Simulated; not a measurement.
# The stack of 1T-ZrS2 under 1T-CaCl2, shifted by a third of the diagonal between two gates, part 2 of 3

How do the bands of the stack of 1T-ZrS2 under 1T-CaCl2, shifted by a third of the diagonal follow a displacement field between two gates?

Plane-wave DFT, PBEsol-D3(BJ), built-in PAW.

So far. Step 2 (Relaxation): The lattice constant a goes from 3.721 to 3.727 Å.

**3. Gated layer, displacement field 0, start network**

The slab is cut off from its images along the normal. Two sheets of opposite charge stand for the gates, so the stack stays neutral in a displacement field; barriers ahead of the sheets keep electrons from leaking to them. The uncharged case sets the zero.

The cell differs from the one that the last finished run ended in (c 49.848 → 48.145 Å).

input.yaml reads:

```yaml
crystal:
  lattice:
    - [3.7266698523, 0.0, 0.0]
    - [-1.8633349261, 3.2273907636, 0.0]
    - [0.0, 0.0, 48.1452260034]
  atoms:
    - { symbol: S, position: [0.6666666667, 0.3333333333, 0.4091786795] }
    - { symbol: Zr, position: [0.0, 0.0, 0.4382068166] }
    - { symbol: S, position: [0.3333333333, 0.6666666667, 0.4671443071] }
    - { symbol: Cl, position: [0.0, 0.0, 0.5265345666] }
    - { symbol: Ca, position: [0.3333333333, 0.6666666667, 0.5585674753] }
    - { symbol: Cl, position: [0.6666666667, 0.3333333333, 0.5908213205] }
  periodic: [true, true, false]
  symmetry: { detect: true }
kpoints:
  mp_grid: { grid: [24, 24, 1] }
  band_path:
    path: [[0, 0, 0], [0.5, 0, 0], [0.33333333, 0.33333333, 0], [0, 0, 0]]
    npoints: 16
hamiltonian:
  xc: pbesol
  dispersion: d3bj
scf:
  occupations: { method: fermi_dirac, width: 0.05 }
  convergence: { dr2_threshold: 1.0e-10 }
output:
  forces: true
  eigenvalues: true
  dos: { projected: true, e_range: [-3, 3], de: 0.01 }
  write_potential: true
  write_density: true
  volumetric_format: npy
  elf: true
external_charges:
  - { charge: 0, barrier: 10, axis: 3, height: 32.945, sigma: 0.25 }
  - { charge: 0, barrier: 10, axis: 3, height: 15.2, sigma: 0.25 }
```

The run is started by

```
$ dft run input.yaml --threads 4 --pin off --max-ram 6144MiB --backend cpu --events-out ev --progress --plain --runs-dir out
```

Numbers of over 12 decimals in the logs are rounded to 6 here.

Log:

```text
[...]
Crystal: 6 atoms, lattice volume = 579.063 Å³
Basis set: ecut = 420 eV, 11381 PW (Γ), exchange–correlation on 50×50×648 points (8 copies of the dense FFT grid, shifted against one another)
Bands: 30, of which v1, the nominal top of the filled ones, is band 24 counted from 1 (23 counted from 0)
Symmetry: 6 space group operations
[...]
k-points: 61 of 576 (time reversal used)
[...]
SCF iter   1: F=—  HF=-9826.646374 eV  |F-HF|=—  |Δ(HF+E_count)|=         —  Δρ=2.42e-3  dr2=6.56e-2  ethr=1.77e-3  ⟨swp⟩=23.6  Hψ=20180  notcnv=0  defer=4
[...]
SCF iter  12: F=-9826.635913 eV  HF=-9826.635913 eV  |F-HF|=0.00e0  |Δ(HF+E_count)|=  3.46e-11  Δρ=8.99e-8  dr2=9.03e-11  ethr=1.00e-12  ⟨swp⟩=20.8  Hψ=18109  notcnv=0
SCF 1 converged in 12 iterations: F = -9826.635913 eV  dr2 = 9.03e-11
[...]
NSCF: frozen V_eff on 49 k-points
SCF converged after 12 iterations
Free energy (F): -9826.635913 eV
[...]
Internal energy: -9826.635913 eV  (E = F + TS)
E sigma→0 (E₀):  -9826.635913 eV
Entropy (-TS):   -0.000000 eV (-0.000 meV/atom)
Fermi energy:    -5.879020 eV
[...]
--- Forces (eV/Å), atoms and charges each counted from 1 ---
  atom   1  S      0.00000000     0.00000000    -0.00002696
  atom   2  Zr    -0.00000000     0.00000000     0.00033132
  atom   3  S     -0.00000000     0.00000000    -0.00023123
  atom   4  Cl     0.00000000     0.00000000    -0.00010914
  atom   5  Ca     0.00000000     0.00000000     0.00007842
  atom   6  Cl    -0.00000000    -0.00000000     0.00006270
  external charge   1     0.00000000     0.00000000     0.00007172
  external charge   2     0.00000000     0.00000000    -0.00017747
  max |Σ_I F_I| component, the external charges' with the atoms': 6.41e-7 eV/Å
--- Band table (eV; the first three rows and the last of 61) ---
  k-point 0: bands = [... 20 lower, -8.2460, -7.0138, -6.5310, -6.5310, -4.8726, -4.8726, -3.7370, -1.8147, ... 2 higher]
  k-point 1: bands = [... 20 lower, -8.2577, -6.9814, -6.6566, -6.5881, -4.8381, -4.8035, -3.7109, -1.8172, ... 2 higher]
  k-point 2: bands = [... 20 lower, -8.2917, -7.0008, -6.8717, -6.7322, -4.7819, -4.6250, -3.6358, -1.8958, ... 2 higher]
  k-point 60: bands = [... 20 lower, -9.1229, -8.1559, -8.0946, -7.8492, -4.2919, -3.3179, -3.3135, -1.4959, ... 2 higher]
```

Wall time 37 s (4 threads of Intel Xeon Platinum 8488C (Sapphire Rapids), shared host); peak memory 1.5 GiB; 2.4 min of CPU time.

In the SCF lines HF is the Harris–Foulkes energy and dr2 the Hartree energy of the density residual, in eV; the loop may stop once dr2 is under the threshold and the program's other checks hold. Hψ counts applications of the Hamiltonian.

This step gave:

```yaml
gap_along_the_path: 1.346 eV
smallest_direct_gap_along_the_path: 1.658 eV
gap_the_smaller_of_path_and_mesh: 1.346 eV
potential_beyond_the_upper_barrier_and_gate_less_the_barrier_from_the_fermi_level: 5.852 eV
```

Running mean over a fixed 2.5 Å (it still follows the layers) of the planar mean; beyond a gate it holds the 10 eV model barrier. Table of electron's electrostatic potential energy less the Fermi level by z:

| z (Å) | electron's electrostatic potential energy less the Fermi level (eV) |
| --- | --- |
| 4 | 15.9 |
| 6 | 15.9 |
| 8 | 15.9 |
| 10 | 15.9 |
| 12 | 15.9 |
| 14 | 15.4 |
| 16 | 7.75 |
| 18 | 4.73 |
| 20 | -5.78 |
| 22 | -6.97 |
| 24 | 1.70 |
| 26 | -5.28 |
| 28 | -4.35 |
| 30 | 4.37 |
| 32 | 7.16 |
| 34 | 14.9 |
| 36 | 15.9 |
| 38 | 15.9 |
| 40 | 15.9 |
| 42 | 15.9 |
| 44 | 15.9 |

The density of states has structure finer than the step of the table below, so its rows give means over 0.2 eV, whole bins alone (the curve runs from -3 to 2.68 eV). Peaks (eV: height): -2.97: 14.7, -2.88: 15.3, -2.67: 8.41, -2.52: 17.6, -2.29: 6.89, -1.62: 8.54, 2.61: 9.02.

Table of density of states by energy, zero at the Fermi level of the run, which the smearing sets inside the gap; means over each step:

energy (eV), density of states (states/eV a cell) and a bar:
```
     -2.8        8.1 ##############################
     -2.6        6.8 #########################
     -2.4        6.5 ########################
     -2.2        2.8 ###########
     -2.0        1.7 ######
     -1.8        2.8 ###########
     -1.6        4.7 ##################
     -1.4        2.2 ########
     -1.2        1.8 #######
     -1.0        1.9 #######
     -0.8        2.5 #########
     -0.6        0.0 
     -0.4        0.0 
     -0.2        0.0 
      0.0        0.0 
      0.2        0.0 
      0.4        0.0 
      0.6        0.0 
      0.8        1.5 #####
      1.0        2.2 ########
      1.2        2.9 ###########
      1.4        2.6 ##########
      1.6        2.0 #######
      1.8        0.8 ###
      2.0        1.1 ####
      2.2        2.0 ########
      2.4        3.5 #############
```

Projected DOS per atom over height of the atomic layer and energy from the Fermi level. Layers: S Zr S Cl Ca Cl from below.

Values in states/eV, 22 rows by 6 columns, each cell a mean:
```
0.39 4.40 0.37 0.00 0.00 0.00
0.31 1.94 0.31 0.00 0.00 0.00
0.17 0.93 0.16 0.00 0.00 0.00
0.09 0.57 0.09 0.00 0.00 0.00
0.20 2.04 0.19 0.00 0.00 0.00
0.24 2.09 0.24 0.00 0.00 0.00
0.23 1.87 0.22 0.00 0.00 0.00
0.12 0.75 0.11 0.00 0.00 0.00
0.00 0.00 0.00 0.00 0.00 0.00
0.00 0.00 0.00 0.00 0.00 0.00
0.00 0.00 0.00 0.00 0.00 0.00
0.00 0.00 0.00 0.00 0.00 0.00
0.01 0.00 0.01 0.00 0.00 0.00
1.06 0.04 1.04 0.04 0.00 0.00
0.86 0.10 0.86 0.03 0.00 0.00
0.88 0.19 0.88 0.02 0.00 0.00
1.88 0.36 1.86 0.05 0.00 0.01
1.07 0.31 1.09 0.05 0.00 0.01
0.61 0.30 0.73 0.07 0.00 0.02
1.47 0.88 1.84 0.74 0.01 0.44
1.20 0.79 1.20 1.75 0.02 1.64
1.77 0.99 0.88 2.38 0.05 3.09
```
Columns: height of the atomic layer (Å) from 19.7 to 28.4 (not evenly spaced); rows upwards: energy from the Fermi level (eV) from -2.98 to 2.67.

The electronic bands at the labelled points (eV, zero at the Fermi level of the run, which the smearing sets inside the gap):

```
  point  band 21  band 22  band 23  band 24  band 25  band 26  band 27  band 28
      Γ    -2.37    -1.13    -0.65    -0.65     1.01     1.01     2.14     4.06
halfway    -2.67    -2.51    -1.51    -0.88     0.97     2.17     2.68     3.32
      M    -2.87    -2.54    -1.63    -1.62     0.69     2.61     2.76     2.80
halfway    -2.71    -2.52    -2.27    -1.70     1.27     2.60     2.60     3.31
      K    -3.24    -2.28    -2.22    -1.97     1.59     2.56     2.57     4.38
halfway    -2.81    -2.43    -2.08    -0.93     1.50     1.83     2.84     3.66
      Γ    -2.37    -1.13    -0.65    -0.65     1.01     1.01     2.14     4.06
```

Electrostatic potential energy in the ca plane at fractional y = 0.000, with atoms of Zr and Cl within 0.2 Å of it. With pseudopotentials it is smooth inside the atoms' cores, unlike the true potential.

Ten even steps from '0' (-56 eV) to '9' (10 eV), each cell a mean:
```
88887640000577888751004778888888888888888999
88887753113678888874346777788888888888888999
88888776556778888887777777778888888888888999
88887777777777888888877777777788888888888999
88877777777777888888877766777778888888888999
88877777777777888888877766777788888888888999
88887777667777888888777777777888888888888999
88888764335678888876567777788888888888888999
88887741002578888762015777888888888888888999
88887630000477888740003778888888888888888999
```
Columns run along c (16.0 Å, from fractional 0.38 to 0.71 of the cell; values clipped at the 3rd and 97th percentile), rows up along a (3.7 Å). Atoms in or near the plane, at fractional coordinates: Zr at (0.44, 0.00), Cl at (0.53, 0.00).

ELF in the ca plane at fractional y = 0.000, with atoms of Zr and Cl within 0.2 Å of it. It is the smooth field of the valence electrons, not physical close to the nuclei.

Values, 6 rows by 16 columns, each cell a mean:
```
0.03 0.11 0.51 0.66 0.16 0.06 0.71 0.73 0.69 0.07 0.06 0.02 0.00 0.00 0.00 0.00
0.18 0.52 0.31 0.29 0.47 0.24 0.38 0.77 0.31 0.09 0.49 0.28 0.03 0.00 0.00 0.00
0.40 0.75 0.55 0.31 0.75 0.49 0.05 0.16 0.08 0.16 0.76 0.57 0.09 0.00 0.00 0.00
0.35 0.72 0.48 0.25 0.71 0.43 0.12 0.35 0.10 0.14 0.72 0.51 0.07 0.00 0.00 0.00
0.11 0.37 0.33 0.47 0.32 0.15 0.51 0.84 0.46 0.07 0.32 0.16 0.01 0.00 0.00 0.00
0.02 0.06 0.53 0.56 0.16 0.05 0.75 0.61 0.73 0.08 0.03 0.01 0.00 0.00 0.00 0.00
```
Columns run along c (16.0 Å, from fractional 0.38 to 0.71 of the cell), rows up along a (3.7 Å). Atoms in or near the plane, at fractional coordinates: Zr at (0.44, 0.00), Cl at (0.53, 0.00).

Valence density in the ca plane at fractional y = 0.000, with atoms of Zr and Cl within 0.2 Å of it. It is the smooth field of the valence electrons, not physical close to the nuclei.

Ten steps, logarithmic in the rise over the least value, from '0' (0.0 e/Å³) to '9' (3.9 e/Å³), each cell a mean:
```
00012379999532112478787531111100000000000000
00122357887432111357776421112110000000000000
01123445554443211235554322233321000000000000
01234444334444321122333333344432100000000000
01244544334454321011122334445542100000000000
01234444334444321112222333345442100000000000
01234444444443321124443322334332100000000000
00123346776433211346765422222221000000000000
00112368998532112468887531111110000000000000
00012379999631112477477531111000000000000000
```
Columns run along c (16.0 Å, from fractional 0.38 to 0.71 of the cell), rows up along a (3.7 Å). Atoms in or near the plane, at fractional coordinates: Zr at (0.44, 0.00), Cl at (0.53, 0.00).

The gap, the smaller of path and mesh, is 1.346 eV.

**4. Gated layer, displacement field 0.905 V/nm**

Edit input.yaml of step 3 so:

```diff
@@ -28,3 +28,2 @@
   eigenvalues: true
-  dos: { projected: true, e_range: [-3, 3], de: 0.01 }
   write_potential: true
@@ -32,5 +31,6 @@
   volumetric_format: npy
-  elf: true
 external_charges:
   - { charge: 0, barrier: 10, axis: 3, height: 32.945, sigma: 0.25 }
+  - { charge: -0.006014, axis: 3, height: 34.445, sigma: 0.5 }
   - { charge: 0, barrier: 10, axis: 3, height: 15.2, sigma: 0.25 }
+  - { charge: 0.006014, axis: 3, height: 13.7, sigma: 0.5 }
```

Log:

```text
[...]
Crystal: 6 atoms, lattice volume = 579.063 Å³
Basis set: ecut = 420 eV, 11381 PW (Γ), exchange–correlation on 50×50×648 points (8 copies of the dense FFT grid, shifted against one another)
Bands: 30, of which v1, the nominal top of the filled ones, is band 24 counted from 1 (23 counted from 0)
Symmetry: 6 space group operations
[...]
k-points: 61 of 576 (time reversal used)
[...]
SCF iter   1: F=—  HF=-9827.736787 eV  |F-HF|=—  |Δ(HF+E_count)|=         —  Δρ=1.96e-2  dr2=3.74e0  ethr=3.10e-3  ⟨swp⟩=24.5  Hψ=20534  notcnv=0  defer=1
[...]
SCF iter  13: F=-9826.633085 eV  HF=-9826.633085 eV  |F-HF|=3.09e-11  |Δ(HF+E_count)|=  5.71e-10  Δρ=6.35e-8  dr2=3.60e-11  ethr=1.00e-12  ⟨swp⟩=24.2  Hψ=18976  notcnv=0
SCF 1 converged in 13 iterations: F = -9826.633085 eV  dr2 = 3.60e-11
[...]
SCF converged after 13 iterations
Free energy (F): -9826.633085 eV
[...]
Internal energy: -9826.633085 eV  (E = F + TS)
E sigma→0 (E₀):  -9826.633085 eV
Entropy (-TS):   -0.000000 eV (-0.000 meV/atom)
Fermi energy:    -5.967371 eV
[...]
--- Forces (eV/Å), atoms and charges each counted from 1 ---
  atom   1  S      0.00000000     0.00000000    -0.01882022
  atom   2  Zr    -0.00000000     0.00000000     0.03775564
  atom   3  S     -0.00000000    -0.00000000    -0.01784931
  atom   4  Cl     0.00000000     0.00000000    -0.02737685
  atom   5  Ca     0.00000000     0.00000000     0.05237459
  atom   6  Cl    -0.00000000     0.00000000    -0.02595066
  external charge   1     0.00000000     0.00000000     0.00006456
  external charge   2     0.00000000     0.00000000    -0.00027208
  external charge   3     0.00000000     0.00000000    -0.00019824
  external charge   4     0.00000000     0.00000000     0.00027206
  max |Σ_I F_I| component, the external charges' with the atoms': 5.00e-7 eV/Å
--- Band table (eV; the first three rows and the last of 61) ---
  k-point 0: bands = [... 20 lower, -8.1925, -7.0954, -6.6201, -6.6201, -4.9616, -4.9616, -3.8259, -1.7658, ... 2 higher]
  k-point 1: bands = [... 20 lower, -8.2042, -7.0635, -6.7457, -6.6772, -4.9271, -4.8925, -3.7998, -1.7701, ... 2 higher]
  k-point 2: bands = [... 20 lower, -8.2379, -7.0888, -6.9560, -6.8213, -4.8709, -4.7140, -3.7249, -1.8562, ... 2 higher]
  k-point 60: bands = [... 20 lower, -9.0432, -8.2559, -8.1650, -7.9308, -4.3807, -3.4050, -3.4042, -1.4868, ... 2 higher]
```

It took 39 s on 4 threads; peak memory 1.4 GiB; 2.6 min of CPU time.

Numbers from this step:

- gap along the path: 1.347 eV
- gap, the smaller of path and mesh: 1.347 eV
- potential beyond the upper barrier and gate, less the barrier, from the Fermi level: 6.490 eV

Electronic bands along the path, in eV, zero at the Fermi level of the run, which the smearing sets inside the gap:

```csv
point,band 21,band 22,band 23,band 24,band 25,band 26,band 27,band 28
Γ,-2.23,-1.13,-0.65,-0.65,1.01,1.01,2.14,4.20
halfway,-2.53,-2.44,-1.51,-0.88,0.97,2.17,2.68,3.46
M,-2.73,-2.52,-1.63,-1.62,0.69,2.61,2.80,2.90
halfway,-2.71,-2.50,-2.27,-1.69,1.27,2.60,2.60,3.45
K,-3.08,-2.29,-2.20,-1.96,1.59,2.56,2.56,4.48
halfway,-2.69,-2.39,-2.07,-0.93,1.50,1.83,2.84,3.79
Γ,-2.23,-1.13,-0.65,-0.65,1.01,1.01,2.14,4.20
```

Force by atom:

| atom | x (eV/Å) | y (eV/Å) | z (eV/Å) | size |
| --- | --- | --- | --- | --- |
| S1 | 0.0000 | 0.0000 | -0.0188 | 0.0188 |
| Zr2 | 0.0000 | 0.0000 | 0.0378 | 0.0378 |
| S3 | 0.0000 | 0.0000 | -0.0178 | 0.0178 |
| Cl4 | 0.0000 | 0.0000 | -0.0274 | 0.0274 |
| Ca5 | 0.0000 | 0.0000 | 0.0524 | 0.0524 |
| Cl6 | 0.0000 | 0.0000 | -0.0260 | 0.0260 |

The gap, the smaller of path and mesh, is 1.347 eV.

**5. Gated layer, displacement field 1.81 V/nm**

Edit input.yaml of step 4 so:

```diff
@@ -33,4 +33,4 @@
   - { charge: 0, barrier: 10, axis: 3, height: 32.945, sigma: 0.25 }
-  - { charge: -0.006014, axis: 3, height: 34.445, sigma: 0.5 }
+  - { charge: -0.012027, axis: 3, height: 34.445, sigma: 0.5 }
   - { charge: 0, barrier: 10, axis: 3, height: 15.2, sigma: 0.25 }
-  - { charge: 0.006014, axis: 3, height: 13.7, sigma: 0.5 }
+  - { charge: 0.012027, axis: 3, height: 13.7, sigma: 0.5 }
```

Log:

```text
[...]
Crystal: 6 atoms, lattice volume = 579.063 Å³
Basis set: ecut = 420 eV, 11381 PW (Γ), exchange–correlation on 50×50×648 points (8 copies of the dense FFT grid, shifted against one another)
Bands: 30, of which v1, the nominal top of the filled ones, is band 24 counted from 1 (23 counted from 0)
Symmetry: 6 space group operations
[...]
k-points: 61 of 576 (time reversal used)
[...]
--- Band table (eV; the first three rows and the last of 61) ---
  k-point 0: bands = [... 20 lower, -8.1373, -7.1766, -6.7099, -6.7099, -5.0512, -5.0512, -3.9156, -1.7197, ... 2 higher]
  k-point 1: bands = [... 20 lower, -8.1489, -7.1452, -6.8353, -6.7670, -5.0167, -4.9821, -3.8896, -1.7275, ... 2 higher]
  k-point 2: bands = [... 20 lower, -8.1824, -7.1773, -7.0400, -6.9110, -4.9605, -4.8037, -3.8148, -1.8340, ... 2 higher]
  k-point 60: bands = [... 20 lower, -8.9635, -8.3564, -8.2345, -8.0118, -4.4700, -3.4956, -3.4928, -1.5106, ... 2 higher]
[key lines of the parts left out:]
SCF converged after 13 iterations
Free energy (F): -9826.623954 eV
Fermi energy:    -6.056288 eV
```

It took 38 s on 4 threads; peak memory 1.4 GiB.

The gap, the smaller of path and mesh, is 1.348 eV.

**6. Gated layer, displacement field 2.71 V/nm**

Edit input.yaml of step 5 so:

```diff
@@ -33,4 +33,4 @@
   - { charge: 0, barrier: 10, axis: 3, height: 32.945, sigma: 0.25 }
-  - { charge: -0.012027, axis: 3, height: 34.445, sigma: 0.5 }
+  - { charge: -0.018041, axis: 3, height: 34.445, sigma: 0.5 }
   - { charge: 0, barrier: 10, axis: 3, height: 15.2, sigma: 0.25 }
-  - { charge: 0.012027, axis: 3, height: 13.7, sigma: 0.5 }
+  - { charge: 0.018041, axis: 3, height: 13.7, sigma: 0.5 }
```

Log:

```text
[...]
Crystal: 6 atoms, lattice volume = 579.063 Å³
Basis set: ecut = 420 eV, 11381 PW (Γ), exchange–correlation on 50×50×648 points (8 copies of the dense FFT grid, shifted against one another)
Bands: 30, of which v1, the nominal top of the filled ones, is band 24 counted from 1 (23 counted from 0)
Symmetry: 6 space group operations
[...]
k-points: 61 of 576 (time reversal used)
[...]
--- Band table (eV; the first three rows and the last of 61) ---
  k-point 0: bands = [... 20 lower, -8.0806, -7.2570, -6.8003, -6.8003, -5.1414, -5.1414, -4.0060, -1.6770, ... 2 higher]
  k-point 1: bands = [... 20 lower, -8.0921, -7.2262, -6.9256, -6.8574, -5.1069, -5.0724, -3.9801, -1.6939, ... 2 higher]
  k-point 2: bands = [... 20 lower, -8.1252, -7.2663, -7.1236, -7.0013, -5.0508, -4.8939, -3.9054, -1.8575, ... 2 higher]
  k-point 60: bands = [... 20 lower, -8.8843, -8.4575, -8.3026, -8.0918, -4.5600, -3.5876, -3.5812, -1.5634, ... 2 higher]
[key lines of the parts left out:]
SCF converged after 13 iterations
Free energy (F): -9826.608519 eV
Fermi energy:    -6.145734 eV
```

Wall time 39 s (4 threads); peak memory 1.4 GiB; 2.5 min of CPU time.

The gap, the smaller of path and mesh, is 1.349 eV.

**7. Gated layer, displacement field 3.62 V/nm**

Edit input.yaml of step 6 so:

```diff
@@ -28,2 +28,3 @@
   eigenvalues: true
+  dos: { projected: true, e_range: [-3, 3], de: 0.01 }
   write_potential: true
@@ -31,6 +32,7 @@
   volumetric_format: npy
+  elf: true
 external_charges:
   - { charge: 0, barrier: 10, axis: 3, height: 32.945, sigma: 0.25 }
-  - { charge: -0.018041, axis: 3, height: 34.445, sigma: 0.5 }
+  - { charge: -0.024055, axis: 3, height: 34.445, sigma: 0.5 }
   - { charge: 0, barrier: 10, axis: 3, height: 15.2, sigma: 0.25 }
-  - { charge: 0.018041, axis: 3, height: 13.7, sigma: 0.5 }
+  - { charge: 0.024055, axis: 3, height: 13.7, sigma: 0.5 }
```

Log:

```text
[...]
Crystal: 6 atoms, lattice volume = 579.063 Å³
Basis set: ecut = 420 eV, 11381 PW (Γ), exchange–correlation on 50×50×648 points (8 copies of the dense FFT grid, shifted against one another)
Bands: 30, of which v1, the nominal top of the filled ones, is band 24 counted from 1 (23 counted from 0)
Symmetry: 6 space group operations
[...]
k-points: 61 of 576 (time reversal used)
[...]
--- Band table (eV; the first three rows and the last of 61) ---
  k-point 0: bands = [... 20 lower, -8.0227, -7.3362, -6.8913, -6.8913, -5.2322, -5.2322, -4.0972, -1.6403, ... 2 higher]
  k-point 1: bands = [... 20 lower, -8.0341, -7.3061, -7.0164, -6.9483, -5.1977, -5.1631, -4.0713, -1.6881, ... 2 higher]
  k-point 2: bands = [... 20 lower, -8.0667, -7.3558, -7.2064, -7.0922, -5.1416, -4.9847, -3.9968, -1.9236, ... 2 higher]
  k-point 60: bands = [... 20 lower, -8.8057, -8.5590, -8.3686, -8.1705, -4.6506, -3.6802, -3.6702, -1.6312, ... 2 higher]
[key lines of the parts left out:]
SCF converged after 14 iterations
Free energy (F): -9826.586784 eV
Fermi energy:    -6.235622 eV
```

It took 40 s on 4 threads; peak memory 1.4 GiB.

The gap, the smaller of path and mesh, is 1.349 eV.

(Part 2 of 3 ends here.)

[Logs are printed without paths, hosts, clocks, repeated set-up lines and the standing remarks that a program may print on its own settings, such as how far it seeks lower states.]

[Hosts, paths, dates, database ids (printed as entryN), source tags and the programs' standing remarks are cut or masked in the printed files.]

[Maps of the electrostatic potential energy from the program leave out the sawtooth potential of an applied field or a dipole correction, so their vacuum need not be flat; planar profiles and work functions include it.]
